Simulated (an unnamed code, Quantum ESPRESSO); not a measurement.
Entries from a set of simulations; values are calculated unless marked as measured.

### Evanescent states of ZrO2, fluorite type, lattice constant set to 4.867 Å

The structure is cubic, space group Fm-3m (No. 225). Conventional cell: a = 4.867 Å, b = 4.867 Å, c = 4.867 Å, α = 90.00°, β = 90.00°, γ = 90.00°. Zr has 8 O at 2.11 Å nearest. Nearest to O lie 4 Zr at 2.11 Å. Farther neighbours and most contacts between anions are not listed.

```
method                                                               : plane-wave DFT, LDA, PseudoDojo norm-conserving pseudopotentials (and 2 further levels or steps)
program                                                              : Quantum ESPRESSO 7.5 and the unnamed code
settings of one run                                                  : cutoff 72 Ry, fixed occupations, nbnd 28, SCF threshold 1.00e-9 Ry, dojo-sr-lda-0.4.1-standard potentials, 8×8×6 k-mesh
notes                                                                : A semilocal gap is too small, often by a third to a half and by more in narrow-gap crystals, so real barriers decay faster. Spin-orbit coupling is left out; depending on the atoms that carry the levels of interest, it can split and shift them by tens to hundreds of meV.
gap on the SCF mesh                                                  : 3.60 eV
smallest κ at mid-gap among the four k points, at the zone centre    : 0.263 Å⁻¹
peak of the smallest κ in the stop band at the zone centre           : 0.263 Å⁻¹
peak of the smallest κ in the stop band at (1/2, 0)                  : 0.453 Å⁻¹
peak of the smallest κ in the stop band at (1/2, 1/2)                : 0.529 Å⁻¹
energy of the peak at the zone centre, over the highest filled level : 1.61 eV
peak at the zone centre by unnamed                                   : 0.263 Å⁻¹
```

With a gap of 3.60 eV on the mesh, the smallest κ at mid-gap among the four k points, at the zone centre is 0.263 Å⁻¹ (LDA, PseudoDojo norm-conserving). For a barrier with the Fermi level at mid-gap the slowest state found, at the zone centre, loses a factor of ten in probability every 4.4 Å or so.

Wall times in the study that this comes from, which may hold more runs than are used here (LDA, ZrO2, 6 atoms), on shared hosts:

| program | run | k-mesh | cutoff | hardware | wall time |
| --- | --- | --- | --- | --- | --- |
| unnamed code | SCF and transmission | 8×8×6 | 420 eV | 2 threads of Arm Neoverse N1 | 45 s |

Each time is that of one step. Some steps read the files of earlier runs, which need not all be listed here.

[Logs are printed without paths, hosts, clocks, repeated set-up lines and the standing remarks that a program may print on its own settings, such as how far it seeks lower states.]

[Hosts, paths, dates, database ids (printed as entryN), source tags and the programs' standing remarks are cut or masked in the printed files.]

[Maps of the electrostatic potential energy from the unnamed code leave out the sawtooth potential of an applied field or a dipole correction, so their vacuum need not be flat; planar profiles and work functions include it.]
